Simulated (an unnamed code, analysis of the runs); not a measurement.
# linear Pd chain: one bond drawn out, part 3 of 5

Aim: how does the conductance of a linear Pd chain fall as one bond is opened?

unnamed code; DFT PBE, plane waves, PAW; relaxation of a chain's period (the session's first sound run).

So far, conductance of the junction (G₀): step 4 (transmission, stretch of the bond -0.2 Å, k-mesh 1×1×5) 2.37. Also conductance of the lead as this run defines it (G₀): step 3 (the wire at its relaxed period) 3.98.

## 5. Transmission, stretch of the bond 0.3 Å, k-mesh 1×1×5

Level of this step: DFT PBE, plane waves, PAW; transmission of a junction in a chain (unnamed code).

The bond is now opened by 0.3 Å, the other bonds kept.

The cell differs from the one that the last finished run ended in (c 28.815 → 29.315 Å).

input.yaml reads:

```yaml
crystal:
  lattice:
    - [7.5, 0.0, 0.0]
    - [0.0, 7.5, 0.0]
    - [0.0, 0.0, 29.3153795802]
  atoms:
    - { symbol: Pd, position: [0.5, 0.5, 0.0], spin: 0.24 }
    - { symbol: Pd, position: [0.5, 0.5, 0.082480539], spin: 0.24 }
    - { symbol: Pd, position: [0.5, 0.5, 0.164961077], spin: 0.24 }
    - { symbol: Pd, position: [0.5, 0.5, 0.247441616], spin: 0.24 }
    - { symbol: Pd, position: [0.5, 0.5, 0.329922155], spin: 0.24 }
    - { symbol: Pd, position: [0.5, 0.5, 0.412402693], spin: 0.24 }
    - { symbol: Pd, position: [0.5, 0.5, 0.505116768], spin: 0.24 }
    - { symbol: Pd, position: [0.5, 0.5, 0.587597307], spin: 0.24 }
    - { symbol: Pd, position: [0.5, 0.5, 0.670077845], spin: 0.24 }
    - { symbol: Pd, position: [0.5, 0.5, 0.752558384], spin: 0.24 }
    - { symbol: Pd, position: [0.5, 0.5, 0.835038923], spin: 0.24 }
    - { symbol: Pd, position: [0.5, 0.5, 0.917519461], spin: 0.24 }
magnetization:
  spin_polarized: true
kpoints:
  mp_grid: { grid: [1, 1, 5] }
scf:
  occupations: { method: fermi_dirac, width: 0.05 }
hamiltonian:
  xc: pbe
output:
  transmission:
    e_range: [-2, 2]
    de: 0.035
    kmesh: [1, 1]
    reduced_basis: true
    leads: [[11, 0]]
  dos: { projected: true, e_range: [-4, 3] }
  write_potential: true
  write_density: true
  volumetric_format: npy
```

On the command line:

```bash
$ dft run input.yaml --threads 4 --pin off --max-ram 8192MiB --backend cpu --events-out ev --progress --plain --runs-dir out
```

Numbers of over 12 decimals in the logs are rounded to 6 here.

Output:

```text
[...]
Crystal: 12 atoms, lattice volume = 1648.990 Å³
Basis set: ecut = 420 eV, 32305 PW (Γ)
Bands: 132, of which v1, the nominal top of the filled ones, is band 108 counted from 1 (107 counted from 0)
Symmetry: 16 space group operations
[...]
k-points: 3 of 5
[...]
Starting moments: Σ|m| = 2.88 μB on 12 of 12 sites
[...]
SCF iter   1: F=—  HF=-83657.412379 eV  |F-HF|=—  |Δ(HF+E_count)|=         —  Δρ=3.15e-2 (↑3.15e-2 ↓2.70e-2)  dr2=7.30e1  dr2_m=1.84e-1  M=1.397 μB ∫|m|=1.431 μB  β_m=0.30  ethr=3.10e-3  ⟨swp⟩=6.5  Hψ=3168  notcnv=0  defer=2
[...]
SCF iter  30: F=—  HF=-83644.391968 eV  |F-HF|=—  |Δ(HF+E_count)|=   3.99e-3  Δρ=1.01e-3 (↑1.01e-3 ↓8.69e-4)  dr2=4.57e-2  dr2_m=7.46e-3  M=3.020 μB ∫|m|=4.928 μB  β_m=0.30  ethr=1.64e-8  ⟨swp⟩=3.0  Hψ=1761  notcnv=0  defer=66
[...]
spin-set hold released at iteration 30 (site moments' squared step at or under half its running peak, from the soft ceiling on): the magnetisation degrees of freedom join the quasi-Newton model from the next iteration; the mixer history was flushed
SCF iter  31: F=—  HF=-83644.396567 eV  |F-HF|=—  |Δ(HF+E_count)|=   4.60e-3  Δρ=9.85e-4 (↑9.85e-4 ↓8.69e-4)  dr2=3.87e-2  dr2_m=8.75e-3  M=3.001 μB ∫|m|=5.040 μB  β_m=0.21  ethr=1.64e-8  ⟨swp⟩=3.0  Hψ=1725  notcnv=0  defer=66
[...]
SCF iter  44: F=-83644.411201 eV  HF=-83644.411201 eV  |F-HF|=1.00e-9  |Δ(HF+E_count)|=   3.97e-9  Δρ=5.50e-7 (↑5.50e-7 ↓4.23e-7)  dr2=9.53e-9  dr2_m=2.43e-9  M=2.777 μB ∫|m|=5.965 μB  ethr=2.06e-11  ⟨swp⟩=4.0  Hψ=1810  notcnv=0
SCF 1 converged in 44 iterations: F = -83644.411201 eV  dr2 = 9.53e-9
[...]
transmission: 74 of 444 steps passed
transmission: 111 of 444 steps passed
[...]
transmission: 444 of 444 steps passed
[...]
SCF converged after 44 iterations
Magnetization: 2.7767 μB (109.3883 up, 106.6117 down)
Absolute magnetization: 5.9653 μB (∫|ρ↑−ρ↓|, with the PAW one-centre terms)
[...]
Per-site moments (μB) at R_I (Å): [(-0.448960, 0.997404), (-0.218147, 0.997404), (0.217007, 0.997404), (0.500502, 0.997404), (0.589996, 0.997404), (0.519124, 0.997404), (0.519124, 0.997404), (0.589996, 0.997404), (0.500502, 0.997404), (0.217007, 0.997404), (-0.218147, 0.997404), (-0.448960, 0.997404)]
Free energy (F): -83644.411201 eV
[...]
Internal energy: -83644.225335 eV  (E = F + TS)
E sigma→0 (E₀):  -83644.318268 eV
Entropy (-TS):   -0.185866 eV (-15.489 meV/atom)
Fermi energy:    -2.656799 eV
[...]
--- Band table (eV; the first three rows and the last of 6) ---
  k-point 0 ↑: bands = [... 104 lower, -2.9315, -2.9315, -2.8843, -2.8222, -2.7948, -2.7696, -2.5025, -2.5025, ... 20 higher]
  k-point 1 ↑: bands = [... 104 lower, -2.9574, -2.8870, -2.8674, -2.8674, -2.7705, -2.6685, -2.5078, -2.5078, ... 20 higher]
  k-point 2 ↑: bands = [... 104 lower, -3.0654, -2.9701, -2.8146, -2.8146, -2.7348, -2.5407, -2.5173, -2.5173, ... 20 higher]
  k-point 2 ↓: bands = [... 104 lower, -2.9219, -2.8667, -2.5497, -2.5497, -2.5014, -2.4504, -2.3739, -2.3739, ... 20 higher]
--- Transmission ---
  basis      : 497 plane waves across, 37 finite elements along
  points     : 1, standing for a mesh of 1 x 1
[...]
filled         : 105.9 meV over the level at which it is neutral
    channels       : 4.000000e0 up, 1.000000e0 down
[...]
junction   : crystal 0 to crystal 0, -0.51 to 26.39 Å
    transmission   : 1.084364e0 up, 9.055316e-1 down
[...]
conductance    : 1.4260e14 S/m² at 300 K (1.4215e14 on every other energy)
[...]
resistance     : 1.7052e-3 Ω µm² beyond half of each lead's own
```

Elapsed: 51 s, on 4 threads of AMD EPYC 9R45, shared host; peak memory 3.9 GiB; 3.2 min of CPU time.

Numbers from this step:

```
energy at zero smearing                                       : -83644.3183 eV
total moment                                                  : 2.777 μB
absolute moment                                               : 5.965 μB
transmission at the energy nearest the Fermi level, spin up   : 1.084
transmission at the energy nearest the Fermi level, spin down : 0.9055
channels at the energy nearest the Fermi level, spin down     : 1
step of the lead's Hamiltonian                                : 99.9 meV
conductance of the lead as this run defines it                : 2.562 G₀
conductance of the junction                                   : 1.035 G₀
```

The transmission by energy, zero at the Fermi level:

```csv
energy (eV),spin up,spin down
-2.000,1.94,1.68
-1.895,2.06,1.74
-1.790,2.16,1.82
-1.685,2.24,1.94
-1.615,2.28,2.03
-1.510,2.31,2.17
-1.405,2.34,2.25
-1.300,3.23,2.27
-1.195,2.67,2.24
-1.090,3.14,2.26
-0.985,3.24,2.25
-0.915,4.04,2.50
-0.880,3.78,3.77
-0.810,2.99,2.18
-0.775,3.39,2.24
-0.705,2.97,2.39
-0.600,3.24,2.69
-0.495,3.38,3.06
-0.390,3.68,3.49
-0.355,3.71,3.55
-0.320,3.62,3.57
-0.285,3.40,3.56
-0.215,2.65,3.35
-0.110,1.47,1.71
-0.005,1.08,0.906
0.100,0.993,0.982
0.205,0.966,0.924
0.310,0.961,0.999
0.415,0.973,0.974
0.485,0.981,0.978
0.590,0.990,0.982
0.695,0.995,0.986
0.800,0.997,0.989
0.905,0.998,0.991
1.010,0.998,0.992
1.115,0.998,0.994
1.185,0.998,0.994
1.290,0.998,0.995
1.395,0.999,0.996
1.500,0.999,0.997
1.605,0.999,0.997
1.710,0.999,0.998
1.815,0.999,0.999
1.885,1.000,0.999
```

Projected DOS an atom over height of the atomic layer and energy from the Fermi level. Layers: Pd Pd Pd Pd Pd Pd Pd Pd Pd Pd Pd Pd (hydrogen named only where alone); broadened by a Gaussian of 0.15 eV, since few k-points sample the long cell.

Ten even steps from '0' (0.00 states/eV) to '9' (6.48 states/eV), each cell a mean:
```
000000000000
000000000000
000000000000
000000000000
111111111111
222221122222
222222222222
233246642332
576569965675
788779977887
878876678878
766764467667
432422224234
111212212111
111112211111
222122221222
222231132222
223221122322
322321123223
111110011111
000000000000
000000000000
```
Columns: height of the atomic layer (Å) from 4.9e-9 to 26.9 (not evenly spaced); rows upwards: energy from the Fermi level (eV) from -3.98 to 1.47.

Site moment by atom:

```csv
atom,site moment (μB)
Pd1,-0.449
Pd2,-0.218
Pd3,0.217
Pd4,0.501
Pd5,0.590
Pd6,0.519
Pd7,0.519
Pd8,0.590
Pd9,0.501
Pd10,0.217
Pd11,-0.218
Pd12,-0.449
```

The conductance is 1.04 G₀, with 4 spin-up and 1 spin-down channels open in the lead. The conductance is 0.44 times that of the last run that gave one. The lead's Hamiltonian steps by 99.9 meV, which the program calls too much for a lead. The largest term of the program's error estimate is 61 %.

## 6. Conductance and thermopower from T(E)

This step: Landauer integrals over the computed T(E), interpolated linearly between its energies (analysis of the runs above).

Conductance and thermopower are moments of T(E) over the thermal window; sliding the window along E stands for a gate that leaves T(E) rigid.

Numbers from this step:

| Quantity | Value |
| --- | --- |
| conductance at 300 K, interpolated from T(E) | 1.044 G₀ |
| thermopower at 300 K | 15.86 μV/K |
| Lorenz number over L0 | 1.158 |
| spin polarisation of the transmission | 8.488 % |

T(E) held rigid; rough near sharp steps of T(E). Table of conductance at 300 K by shift of the leads' level:

```csv
shift of the leads' level (eV),conductance at 300 K (G₀)
-1.65,2.12
-1.55,2.21
-1.45,2.28
-1.40,2.31
-1.30,2.57
-1.20,2.52
-1.10,2.66
-1.05,2.78
-0.95,2.97
-0.85,2.96
-0.75,2.70
-0.65,2.78
-0.60,2.93
-0.50,3.22
-0.40,3.52
-0.30,3.46
-0.20,2.76
-0.15,2.18
-0.05,1.23
0.05,0.993
0.15,0.949
0.20,0.942
0.30,0.966
0.40,0.973
0.50,0.980
0.60,0.986
0.65,0.988
0.75,0.992
0.85,0.993
0.95,0.995
1.05,0.996
1.10,0.996
1.20,0.996
1.30,0.997
1.40,0.997
1.45,0.997
1.55,0.998
1.65,0.998
```

T(E) held rigid; rough near sharp steps of T(E). Table of thermopower at 300 K by shift of the leads' level:

```csv
shift of the leads' level (eV),thermopower at 300 K (μV/K)
-1.6,-2.91
-1.4,-3.82
-1.2,1.68
-1.0,-4.15
-0.8,5.70
-0.6,-7.37
-0.4,-3.61
-0.2,27.0
0.0,15.9
0.2,-0.700
0.4,-0.499
0.6,-0.357
0.8,-0.143
1.0,-0.0597
1.2,-0.0345
1.4,-0.0325
1.6,-0.0325
```

The two levels move by half the bias each and T(E) is held rigid. Table of current from the zero-bias T(E) by bias:

```csv
bias (V),current from the zero-bias T(E) (μA)
0.000,0
0.100,8.26
0.200,17.5
0.300,28.6
0.400,41.8
0.500,57.1
0.600,73.7
0.700,91.1
0.800,109
0.900,126
1.000,142
1.100,158
1.200,174
1.300,189
1.400,203
1.500,217
1.600,232
1.700,247
1.800,262
1.900,278
2.000,293
```

By hand, Mott's formula: S = −(π²k²T/3e) d ln T/dE, and π²k²T/3e = 7.33 μV/K × eV at 300 K. The computed T is 2.70 at -0.075 eV and 1.97 at +0.065 eV (both spins added), so d ln T/dE ≈ -2.27 per eV and S ≈ 16.6 μV/K, against 15.9 from the integrals.

The thermopower is 15.9 μV/K. The Lorenz ratio is 1.16, where the Wiedemann-Franz law gives 1. Moving the level by up to 0.1 eV either way gives 3.5 to 43 μV/K.

## 7. The open system, stretch of the bond 0.7 Å, k-mesh 1×1×5

This step: DFT PBE, plane waves, PAW; transmission of a junction in a chain (unnamed code).

The bond is now opened by 0.7 Å, the other bonds kept.

The cell differs from the one that the last finished run ended in (c 29.315 → 29.715 Å).

input.yaml, the sections that differ from step 5:

```yaml
crystal:
  lattice:
    - [7.5, 0.0, 0.0]
    - [0.0, 7.5, 0.0]
    - [0.0, 0.0, 29.7153795802]
  atoms:
    - { symbol: Pd, position: [0.5, 0.5, 0.0], spin: 0.24 }
    - { symbol: Pd, position: [0.5, 0.5, 0.081370265], spin: 0.24 }
    - { symbol: Pd, position: [0.5, 0.5, 0.162740529], spin: 0.24 }
    - { symbol: Pd, position: [0.5, 0.5, 0.244110794], spin: 0.24 }
    - { symbol: Pd, position: [0.5, 0.5, 0.325481058], spin: 0.24 }
    - { symbol: Pd, position: [0.5, 0.5, 0.406851323], spin: 0.24 }
    - { symbol: Pd, position: [0.5, 0.5, 0.511778413], spin: 0.24 }
    - { symbol: Pd, position: [0.5, 0.5, 0.593148677], spin: 0.24 }
    - { symbol: Pd, position: [0.5, 0.5, 0.674518942], spin: 0.24 }
    - { symbol: Pd, position: [0.5, 0.5, 0.755889206], spin: 0.24 }
    - { symbol: Pd, position: [0.5, 0.5, 0.837259471], spin: 0.24 }
    - { symbol: Pd, position: [0.5, 0.5, 0.918629735], spin: 0.24 }
# magnetization, kpoints, scf, hamiltonian, output: as in step 5
```

Output:

```text
[...]
Crystal: 12 atoms, lattice volume = 1671.490 Å³
Basis set: ecut = 420 eV, 32675 PW (Γ)
Bands: 132, of which v1, the nominal top of the filled ones, is band 108 counted from 1 (107 counted from 0)
Symmetry: 16 space group operations
[...]
k-points: 3 of 5
[...]
Starting moments: Σ|m| = 2.88 μB on 12 of 12 sites
[...]
filled         : 125.0 meV over the level at which it is neutral
    channels       : 4.000000e0 up, 1.000000e0 down
[...]
junction   : crystal 0 to crystal 0, -0.51 to 26.79 Å
    transmission   : 8.877736e-1 up, 7.163944e-1 down
[...]
conductance    : 1.1165e14 S/m² at 300 K (1.1100e14 on every other energy)
[...]
resistance     : 4.0315e-3 Ω µm² beyond half of each lead's own
[key lines of the parts left out:]
SCF converged after 32 iterations
Magnetization: 3.1354 μB (109.5677 up, 106.4323 down)
Free energy (F): -83644.085205 eV
Fermi energy:    -2.665197 eV
```

The job ended after 41 s (4 threads; peak memory 4 GiB).

The conductance is 0.811 G₀, with 4 spin-up and 1 spin-down channels open in the lead. The conductance is 0.78 times that of the last run that gave one. The lead's Hamiltonian steps by 115.7 meV, which the program calls too much for a lead. The largest term of the program's error estimate is 36 %.

## 8. The open system, stretch of the bond 1.2 Å, k-mesh 1×1×4

The bond is now opened by 1.2 Å, the other bonds kept.

The cell differs from the one that the last finished run ended in (c 29.715 → 30.215 Å).

input.yaml, the sections that differ from step 7:

```yaml
crystal:
  lattice:
    - [7.5, 0.0, 0.0]
    - [0.0, 7.5, 0.0]
    - [0.0, 0.0, 30.2153795802]
  atoms:
    - { symbol: Pd, position: [0.5, 0.5, 0.0], spin: 0.24 }
    - { symbol: Pd, position: [0.5, 0.5, 0.08002376], spin: 0.24 }
    - { symbol: Pd, position: [0.5, 0.5, 0.160047521], spin: 0.24 }
    - { symbol: Pd, position: [0.5, 0.5, 0.240071281], spin: 0.24 }
    - { symbol: Pd, position: [0.5, 0.5, 0.320095042], spin: 0.24 }
    - { symbol: Pd, position: [0.5, 0.5, 0.400118802], spin: 0.24 }
    - { symbol: Pd, position: [0.5, 0.5, 0.519857437], spin: 0.24 }
    - { symbol: Pd, position: [0.5, 0.5, 0.599881198], spin: 0.24 }
    - { symbol: Pd, position: [0.5, 0.5, 0.679904958], spin: 0.24 }
    - { symbol: Pd, position: [0.5, 0.5, 0.759928719], spin: 0.24 }
    - { symbol: Pd, position: [0.5, 0.5, 0.839952479], spin: 0.24 }
    - { symbol: Pd, position: [0.5, 0.5, 0.91997624], spin: 0.24 }
kpoints:
  mp_grid: { grid: [1, 1, 4] }
# magnetization, scf, hamiltonian, output: as in step 7
```

Output:

```text
[...]
Crystal: 12 atoms, lattice volume = 1699.615 Å³
Basis set: ecut = 420 eV, 33245 PW (Γ)
Bands: 132, of which v1, the nominal top of the filled ones, is band 108 counted from 1 (107 counted from 0)
Symmetry: 16 space group operations
[...]
k-points: 3 of 4
[...]
Starting moments: Σ|m| = 2.88 μB on 12 of 12 sites
[...]
filled         : 131.4 meV over the level at which it is neutral
    channels       : 4.000000e0 up, 1.000000e0 down
[...]
junction   : crystal 0 to crystal 0, -0.51 to 27.29 Å
    transmission   : 6.194756e-1 up, 4.703264e-1 down
[...]
conductance    : 7.6011e13 S/m² at 300 K (7.6224e13 on every other energy)
[...]
resistance     : 8.8142e-3 Ω µm² beyond half of each lead's own
[key lines of the parts left out:]
SCF converged after 32 iterations
Magnetization: 3.3045 μB (109.6522 up, 106.3478 down)
Free energy (F): -83643.803321 eV
Fermi energy:    -2.674936 eV
```

Run time: 39 s. Hardware: 4 threads; peak memory 4.1 GiB.

The conductance is 0.552 G₀, with 4 spin-up and 1 spin-down channels open in the lead. The conductance is 0.68 times that of the last run that gave one. The lead's Hamiltonian steps by 122.1 meV, which the program calls too much for a lead. The largest term of the program's error estimate is 48 %.

## 9. The open system, stretch of the bond 1.8 Å, k-mesh 1×1×4

The bond is now opened by 1.8 Å, the other bonds kept.

The cell differs from the one that the last finished run ended in (c 30.215 → 30.815 Å).

input.yaml reads:

```yaml
crystal:
  lattice:
    - [7.5, 0.0, 0.0]
    - [0.0, 7.5, 0.0]
    - [0.0, 0.0, 30.8153795802]
  atoms:
    - { symbol: Pd, position: [0.5, 0.5, 0.0], spin: 0.24 }
    - { symbol: Pd, position: [0.5, 0.5, 0.078465634], spin: 0.24 }
    - { symbol: Pd, position: [0.5, 0.5, 0.156931268], spin: 0.24 }
    - { symbol: Pd, position: [0.5, 0.5, 0.235396902], spin: 0.24 }
    - { symbol: Pd, position: [0.5, 0.5, 0.313862536], spin: 0.24 }
    - { symbol: Pd, position: [0.5, 0.5, 0.39232817], spin: 0.24 }
    - { symbol: Pd, position: [0.5, 0.5, 0.529206195], spin: 0.24 }
    - { symbol: Pd, position: [0.5, 0.5, 0.60767183], spin: 0.24 }
    - { symbol: Pd, position: [0.5, 0.5, 0.686137464], spin: 0.24 }
    - { symbol: Pd, position: [0.5, 0.5, 0.764603098], spin: 0.24 }
    - { symbol: Pd, position: [0.5, 0.5, 0.843068732], spin: 0.24 }
    - { symbol: Pd, position: [0.5, 0.5, 0.921534366], spin: 0.24 }
magnetization:
  spin_polarized: true
kpoints:
  mp_grid: { grid: [1, 1, 4] }
scf:
  occupations: { method: fermi_dirac, width: 0.05 }
hamiltonian:
  xc: pbe
output:
  transmission:
    e_range: [-2, 2]
    de: 0.035
    kmesh: [1, 1]
    reduced_basis: true
    leads: [[11, 0]]
  dos: { projected: true, e_range: [-4, 3] }
  write_potential: true
  write_density: true
  volumetric_format: npy
  elf: true
```

Output:

```text
[...]
Crystal: 12 atoms, lattice volume = 1733.365 Å³
Basis set: ecut = 420 eV, 33935 PW (Γ)
Bands: 132, of which v1, the nominal top of the filled ones, is band 108 counted from 1 (107 counted from 0)
Symmetry: 16 space group operations
[...]
k-points: 3 of 4
[...]
Starting moments: Σ|m| = 2.88 μB on 12 of 12 sites
[...]
filled         : 132.0 meV over the level at which it is neutral
    channels       : 4.000000e0 up, 1.000000e0 down
[...]
junction   : crystal 0 to crystal 0, -0.51 to 27.89 Å
    transmission   : 2.861450e-1 up, 2.072270e-1 down
[...]
conductance    : 3.4703e13 S/m² at 300 K (3.4858e13 on every other energy)
[...]
resistance     : 2.4854e-2 Ω µm² beyond half of each lead's own
[key lines of the parts left out:]
SCF converged after 29 iterations
Magnetization: 3.4122 μB (109.7061 up, 106.2939 down)
Free energy (F): -83643.652401 eV
Fermi energy:    -2.689382 eV
```

Elapsed: 40 s, on 4 threads; peak memory 4.1 GiB; 2.5 min of CPU time.

The conductance is 0.252 G₀, with 4 spin-up and 1 spin-down channels open in the lead. The conductance is 0.46 times that of the last run that gave one. The lead's Hamiltonian steps by 123.2 meV, which the program calls too much for a lead. The largest term of the program's error estimate is 57 %.

## 10. Conductance and thermopower from T(E)

This step: Landauer integrals over the computed T(E), interpolated linearly between its energies (analysis of the runs above).

Numbers from this step:

```
conductance at 300 K, interpolated from T(E) : 0.2522 G₀
thermopower at 300 K                         : -11.88 μV/K
Lorenz number over L0                        : 1.036
spin polarisation of the transmission        : 14.47 %
```

T(E) held rigid; rough near sharp steps of T(E). Table of conductance at 300 K by shift of the leads' level:

```csv
shift of the leads' level (eV),conductance at 300 K (G₀)
-1.6,0.0294
-1.4,0.0338
-1.2,0.0358
-1.0,0.0437
-0.8,0.227
-0.6,0.152
-0.4,0.201
-0.2,0.244
0.0,0.252
0.2,0.296
0.4,0.361
0.6,0.413
0.8,0.452
1.0,0.483
1.2,0.515
1.4,0.552
1.6,0.593
```

T(E) held rigid; rough near sharp steps of T(E). Thermopower at 300 K against shift of the leads' level:

```csv
shift of the leads' level (eV),thermopower at 300 K (μV/K)
-1.65,-6.23
-1.55,-5.38
-1.40,-5.09
-1.30,-0.754
-1.20,-1.72
-1.10,-5.39
-0.95,-123
-0.85,-16.1
-0.75,59.6
-0.65,-24.5
-0.50,-8.93
-0.40,-6.28
-0.30,-9.27
-0.15,3.98
-0.05,-6.70
0.05,-14.3
0.15,1.94
0.30,-11.0
0.40,-6.40
0.50,-4.80
0.65,-3.59
0.75,-2.97
0.85,-2.55
0.95,-2.35
1.10,-2.33
1.20,-2.43
1.30,-2.53
1.40,-2.61
1.55,-2.63
1.65,-2.58
```

The two levels move by half the bias each and T(E) is held rigid. The current from the zero-bias T(E) by bias:

```csv
bias (V),current from the zero-bias T(E) (μA)
0.000,0
0.100,1.96
0.200,4.00
0.300,6.14
0.400,8.30
0.500,10.4
0.600,12.4
0.700,14.6
0.800,16.7
0.900,18.9
1.000,21.1
1.100,23.4
1.200,25.6
1.300,27.7
1.400,29.9
1.500,32.0
1.600,34.3
1.700,37.3
1.800,40.1
1.900,42.3
2.000,44.4
```

The thermopower is -11.9 μV/K. The Lorenz ratio is 1.04, where the Wiedemann-Franz law gives 1. Moving the level by up to 0.1 eV either way gives -14 to 0.80 μV/K.

[end of part 3 of 5]

[Logs are printed without paths, hosts, clocks, repeated set-up lines and the standing remarks that a program may print on its own settings, such as how far it seeks lower states.]

[Hosts, paths, dates, database ids (printed as entryN), source tags and the programs' standing remarks are cut or masked in the printed files.]
